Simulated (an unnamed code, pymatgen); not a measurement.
## ScOs₃: diffraction from a script

Aim: the powder lines of ScOs3, from the structure by a short script. A made-up structure: cell and coordinates come from a PBE relaxation of a made-up starting structure.

Library: pymatgen 2026.9.24; kinematic powder neutron diffraction, constant wavelength, bound coherent scattering lengths of natural elements, Lorentz factor 1/(sin² θ cos θ), nuclear scattering alone.

## Run 1: neutrons of λ = 1.5402 Å

Contents of POSCAR:

```
sample
1.0
    3.9499928200     0.0000000000     0.0000000000
    0.0000000000     3.9499928200     0.0000000000
    0.0000000000     0.0000000000     3.9499928200
Os Sc
3 1
Direct
0.50000000 0.50000000 0.00000000
0.00000000 0.50000000 0.50000000
0.50000000 0.00000000 0.50000000
0.00000000 0.00000000 0.00000000
```

File run.py:

```python
from pymatgen.analysis.diffraction.neutron import NDCalculator
from pymatgen.core import Structure

s = Structure.from_file("POSCAR")
print(s.composition.formula, "|", len(s), "sites | density %.3f g/cm^3" % s.density)
calc = NDCalculator(wavelength=1.5402)
pat = calc.get_pattern(s, two_theta_range=(5, 80))
print("two_theta,d_spacing,intensity,reflections")
for tt, d, i, hkls in zip(pat.x, pat.d_hkls, pat.y, pat.hkls):
    if i < 1:
        continue
    print(f"{tt:.3f},{d:.4f},{i:.2f}," + " ".join("(" + " ".join(map(str, h["hkl"])) + ")x%d" % h["multiplicity"] for h in hkls))
```

```console
$ python run.py
```

```text
Sc1 Os3 | 4 sites | density 16.588 g/cm^3
two_theta,d_spacing,intensity,reflections
39.472,2.2805,100.00,(1 1 1)x8
45.900,1.9750,57.50,(2 0 0)x6
66.931,1.3965,63.47,(2 2 0)x12
```

It took 2 s on 4 threads of Intel(R) Xeon(R) Platinum 8488C (Sapphire Rapids), on a shared host, peak memory 0.16 GiB.

3 lines are printed; the strongest is 111 at 39.47° (d = 2.280 Å).

**Reading.** The cell of run 1 is cubic, Pm-3m. In the true structure no condition holds for general hkl: the lattice is primitive. The space group sets no further condition on zones or rows. Absences alone leave P23, Pm-3, P432, P-43m and Pm-3m; intensities must choose among them. Among the listed lines only 111 breaks h+k+l=2n, so the primitive lattice rests on few lines. The listed lines don't settle it: they also obey conditions that the true group lacks (for one, hkl: h, k, l all odd or all even), since the lines that break them are weak, overlapped or out of range. Groups such as F23, Fm-3, F432, F-43m, Fm-3m, Pn-3, Pn-3m and Pa-3, each with conditions of its own, can't be excluded from this list. The lines of run 1 alone also index on a smaller cell.

[Logs are printed without paths, hosts, clocks, repeated set-up lines and the standing remarks that a program may print on its own settings, such as how far it seeks lower states.]

[A formula made up here can match a known compound.]
